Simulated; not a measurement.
# Bi monolayer: phonon inputs changed, part 2 of 2

Wanted: the effect of changed and faulty phonon settings on Bi monolayer.

DFT PBE, scalar-relativistic, plane waves, PAW.

So far, highest frequency on the path or at a solved wavevector (cm⁻¹): step 3 (phonons on a q mesh) 140.

### Step 4. Test: a smaller cell

The change under test: a smaller cell. A smaller cell should stiffen most modes. Against the base run the input also has a 2×2×1 q mesh, its own field response in place of the typed tensors, a 10×10×1 k mesh and a cap on SCF iterations.

The program solves this slab on a cell height of its own, 27.1 Å, in place of the one typed.

Contents of input.yaml:

```yaml
crystal:
  lattice:
    - [4.1233071925, 0.0, 0.0]
    - [-2.0616535962, 3.5708887763, 0.0]
    - [0.0, 0.0, 25.897]
  atoms:
    - { symbol: Bi, position: [0.3333333333, 0.6666666667, 0.3984945174] }
    - { symbol: Bi, position: [0.6666666667, 0.3333333333, 0.3351811979] }
  periodic: [true, true, false]
kpoints:
  mp_grid: { grid: [10, 10, 1] }
hamiltonian:
  xc: pbe
scf:
  occupations: { method: fixed }
  max_iter: 70
output:
  eigenvalues: true
phonons:
  method: dfpt
  dielectric: true
  qmesh: [2, 2, 1]
  temperatures: { t_max: 1000, t_step: 50 }
  qpath:
    path:
      - [0.0, 0.0, 0.0]
      - [0.5, 0.0, 0.0]
      - [0.33333333, 0.33333333, 0.0]
      - [0.0, 0.0, 0.0]
    npoints: 10
  isolated: true
```

The run is started by

```bash
$ dft run input.yaml --threads 8 --pin off --max-ram 14336MiB --backend cpu --events-out ev --progress --plain --runs-dir out
```

Numbers of over 12 decimals in the logs are rounded to 6 here.

Log:

```text
Warning: crystal.periodic: the lattice vector that does not repeat stood 0.000° off the slab's normal, 25.897 Å along it as the deck builds it. The run solves the slab on a vector along the normal, 27.079 Å long, with every atom where it was (on the deck's vector they left 24.26 Å outside them, and the widest stretch free of ions among them is 1.64 Å). A fractional position that the run reports is one of the run's ce [...]
[...]
crystal.periodic: the lattice vector that does not repeat stood 0.000° off the slab's normal, 25.897 Å along it as the deck builds it. The run solves the slab on a vector along the normal, 27.079 Å long, with every atom where it was (on the deck's vector they left 24.26 Å outside them, and the widest stretch free of ions among them is 1.64 Å). A fractional position that the run reports is one of the run's cell, which [...]
[...]
Crystal: 2 atoms, lattice volume = 398.711 Å³
Basis set: ecut = 420 eV, 7687 PW (Γ), exchange–correlation on 60×60×384 points (8 copies of the dense FFT grid, shifted against one another)
Bands: 19, of which v1, the nominal top of the filled ones, is band 15 counted from 1 (14 counted from 0)
Symmetry: 12 space group operations
k-points: 31 of 100 (irreducible under 2 space group operations, time reversal used)
[...]
SCF iter   1: F=—  HF=-24792.654652 eV  |F-HF|=—  |Δ(HF+E_count)|=         —  Δρ=6.53e-4  dr2=3.35e-3  ethr=1.77e-3  ⟨swp⟩=8.2  Hψ=3522  notcnv=0  defer=59
[...]
SCF iter   8: F=-24792.659769 eV  HF=-24792.659769 eV  |F-HF|=2.18e-11  |Δ(HF+E_count)|=   1.01e-9  Δρ=5.09e-8  dr2=9.54e-12  ethr=1.00e-12  ⟨swp⟩=27.4  Hψ=6782  notcnv=0
SCF 1 converged in 8 iterations: F = -24792.659769 eV  dr2 = 9.54e-12
[...]
Bands: 16, of which v1, the nominal top of the filled ones, is band 15 counted from 1 (14 counted from 0)
k-points: 42
[...]
Eigensolver: Dense (42 Hₖ)
SCF iter   1: F=—  HF=-24792.659222 eV  |F-HF|=—  |Δ(HF+E_count)|=         —  Δρ=5.33e-5  dr2=1.14e-5  ethr=1.00e-1
[...]
SCF iter   3: F=-24792.659222 eV  HF=-24792.659222 eV  |F-HF|=2.04e-8  |Δ(HF+E_count)|=   5.69e-7  Δρ=3.39e-6  dr2=4.56e-8  ethr=8.78e-9
SCF 1 converged in 3 iterations: F = -24792.659222 eV  dr2 = 4.56e-8
[...]
SCF converged after 8 iterations
Free energy (F): -24792.659769 eV
[...]
Internal energy: -24792.659769 eV  (E = F + TS)
E sigma→0 (E₀):  -24792.659769 eV
Fermi energy:    -4.087469 eV
[...]
--- Band table (eV; the first three rows and the last of 31) ---
  k-point 0: bands = [... 11 lower, -12.4568, -5.1096, -4.0875, -4.0875, -3.3710, -1.2426, -1.2426, -0.4414]
  k-point 1: bands = [... 11 lower, -12.4783, -5.2813, -5.0588, -4.3546, -2.5195, -1.5975 (-1.5975°), -1.0044, -0.2800]
  k-point 2: bands = [... 11 lower, -12.5944, -6.5655, -5.0012, -4.8912, -2.9667, -1.1087 (-1.1087°), -0.6259, 0.0263]
  k-point 30: bands = [... 11 lower, -13.6883, -7.5613, -6.9275, -5.6622, -2.2654, -1.5987, -0.6252, 1.4704]
  ° read free of the cell's end (the report's vacuum.weakly_bound_levels)
[...]
ASR residual: 1.452e-4 → 0.000e0 eV/Å²; symmetrization residual: 2.121e-5 eV/Å²
[...]
ASR residual per site (eV/Å²): 1.42e-4 1.45e-4
  Γ frequencies (cm⁻¹): 0.00 0.00 0.00 138.25 138.25 162.68
  ε∞ (high-frequency dielectric tensor):
        4.884860    -0.000000    -0.000000
       -0.000000     4.884860     0.000000
       -0.000000     0.000000     1.174680
[...]
8.371478    -0.000000    -0.000000
       -0.000000     8.371478     0.000000
       -0.000000     0.000000     0.376417
[...]
Born effective charges Z* (e; rows j = field, columns β = displacement):
    site 0:
        -0.00000    0.00000   -0.00000
        -0.00000   -0.00000    0.00000
         0.00000    0.00000    0.00000
    site 1:
         0.00000   -0.00000    0.00000
         0.00000    0.00000    0.00000
         0.00000   -0.00000    0.00000
  Z* charge neutrality: 8.026e-3 e pre-enforcement
[...]
optical modes at Γ without the LO–TO term, one row a degenerate level:
      ω (cm⁻¹)  modes    IR ((D/Å)²/amu)
        138.25      2             0.0000
        162.68      1             0.0000
--- Phonons (arbitrary-q DFPT): 2 irreducible q on the 2×2×1 mesh ---
[...]
interpolated dispersion: 31 rows × 6 modes
[...]
zero-point energy: 0.028738 eV/cell   skipped modes (ω ≤ 0): 63, of them read as no rigid motion or as one in doubt: 60 (1.651e0 modes/cell left out, lowest -26.82 cm⁻¹)   left out of the sums: 2.77e-1 of the cell's modes: C_V's classical limit lies that fraction below 3 k_B per atom; for a crystal, a wire or a layer, F and S can be off by more, and a phonons.interpolated_qmesh denser along its periods is the remedy for the sampling
```

Wall time 56 s (8 threads of Arm Neoverse V1, shared host); peak memory 1.7 GiB; 7 min of CPU time.

The run finished. A setting was moved off its sound value on purpose, so it serves as a test and not as the result.

The fault put into the input: a cell 5 % too short on each side.

### Step 5. Test: symmetry off

The change under test: symmetry off. The result should not change, only the cost. Against the base run the input also has no typed dielectric and Born tensors and no q mesh.

Contents of input.yaml:

```yaml
crystal:
  lattice:
    - [4.3403233605, 0.0, 0.0]
    - [-2.1701616802, 3.7588302908, 0.0]
    - [0.0, 0.0, 27.26]
  atoms:
    - { symbol: Bi, position: [0.3333333333, 0.6666666667, 0.3984945174] }
    - { symbol: Bi, position: [0.6666666667, 0.3333333333, 0.3351811979] }
  symmetry: { detect: false }
  periodic: [true, true, false]
kpoints:
  mp_grid: { grid: [9, 9, 1] }
hamiltonian:
  xc: pbe
scf:
  occupations: { method: fixed }
output:
  eigenvalues: true
phonons:
  method: dfpt
```

Log:

```text
[...]
Crystal: 2 atoms, lattice volume = 444.734 Å³
Basis set: ecut = 420 eV, 8749 PW (Γ), exchange–correlation on 60×60×384 points (8 copies of the dense FFT grid, shifted against one another)
Bands: 19, of which v1, the nominal top of the filled ones, is band 15 counted from 1 (14 counted from 0)
Symmetry: 1 space group operations
k-points: 41 of 81 (time reversal used)
[...]
SCF iter   1: F=—  HF=-24792.879972 eV  |F-HF|=—  |Δ(HF+E_count)|=         —  Δρ=4.60e-4  dr2=1.44e-3  ethr=1.77e-3  ⟨swp⟩=8.2  Hψ=4353  notcnv=0  defer=72
[...]
SCF iter   8: F=-24792.884325 eV  HF=-24792.884325 eV  |F-HF|=2.84e-10  |Δ(HF+E_count)|=   3.53e-8  Δρ=1.17e-7  dr2=7.87e-11  ethr=1.00e-12  ⟨swp⟩=24.9  Hψ=10456  notcnv=0
SCF 1 converged in 8 iterations: F = -24792.884325 eV  dr2 = 7.87e-11
[...]
SCF converged after 8 iterations
Free energy (F): -24792.884325 eV
[...]
Internal energy: -24792.884325 eV  (E = F + TS)
E sigma→0 (E₀):  -24792.884325 eV
Fermi energy:    -4.171898 eV
[...]
--- Band table (eV; the first three rows and the last of 41) ---
  k-point 0: bands = [... 11 lower, -12.5861, -4.9413, -4.1719, -4.1719, -3.5938, -1.6143, -1.6143, -0.3822]
  k-point 1: bands = [... 11 lower, -12.6295, -5.2673, -4.9125, -4.4231, -2.7802, -1.9504, -1.4024, -0.2310]
  k-point 2: bands = [... 11 lower, -12.8001, -6.3583, -4.9641, -4.9091, -3.1317, -1.4433 (-1.4432°), -1.0908, 0.0835]
  k-point 40: bands = [... 11 lower, -13.4499, -7.0865, -6.0575, -5.4301, -2.5874, -1.6181, -1.3131, 0.9584]
  ° read free of the cell's end (the report's vacuum.weakly_bound_levels)
[...]
k mesh reduced under 1 symmetry operation, with k and −k counted as one. Each operation leaves every solved perturbation unchanged. A smaller set is not used because the run's symmetry group and k mesh have no further operation
  ASR residual: 3.094e-4 → 0.000e0 eV/Å²; symmetrization residual: 2.048e-5 eV/Å²
  ASR residual per site (eV/Å²): 2.84e-4 3.09e-4
  Γ frequencies (cm⁻¹): 0.00 0.00 0.00 111.79 111.79 139.71
  non-analytic LO–TO correction: not included (Born effective charges unavailable; polar crystals: no LO–TO splitting at Γ)
```

Elapsed: 31 s, on 8 threads; peak memory 1.9 GiB.

This step gave:

```yaml
sum_rule_residual_before_enforcement: 3.09e-4 eV/Å²
```

Patterns of degenerate modes are one choice out of their space. Modes at Γ:

```csv
mode,frequency (cm⁻¹),symmetry
1,0.0,acoustic
2,0.0,acoustic
3,0.0,acoustic
4,111.8,Eg
5,111.8,Eg
6,139.7,A1g
```

With symmetry off the modes at Γ move by less than 0.1 cm⁻¹.

### Step 6. Summary of results

```yaml
highest_optical_mode_at_the_zone_centre_no_lo_to_term_base: 140 cm⁻¹
lowest_optical_zone_centre_mode_base: 112 cm⁻¹
highest_optical_mode_at_the_zone_centre_no_lo_to_term_symmetry_off: 140 cm⁻¹
lowest_optical_zone_centre_mode_symmetry_off: 112 cm⁻¹
```

**Reading.** Of the tests that ran, the largest move (26.5 cm⁻¹) comes with a smaller cell. With a smaller cell the modes at Γ move by up to 26.5 cm⁻¹, and the result is not to be trusted. With symmetry off the modes at Γ move by less than 0.1 cm⁻¹. In a sheet or slab the interpolated bending branch near Γ is rough, since the rotational sum rule isn't imposed. Dielectric tensors refer to the cell with its vacuum. Spin-orbit coupling is left out, which can matter for the heavy elements here. The starting cell was built on a prototype and not taken from a measurement. These are harmonic frequencies at zero temperature: anharmonic shifts, linewidths and thermal expansion are left out.

[Logs are printed without paths, hosts, clocks, repeated set-up lines and the standing remarks that a program may print on its own settings, such as how far it seeks lower states.]

[Hosts, paths, dates, database ids (printed as entryN), source tags and the programs' standing remarks are cut or masked in the printed files.]
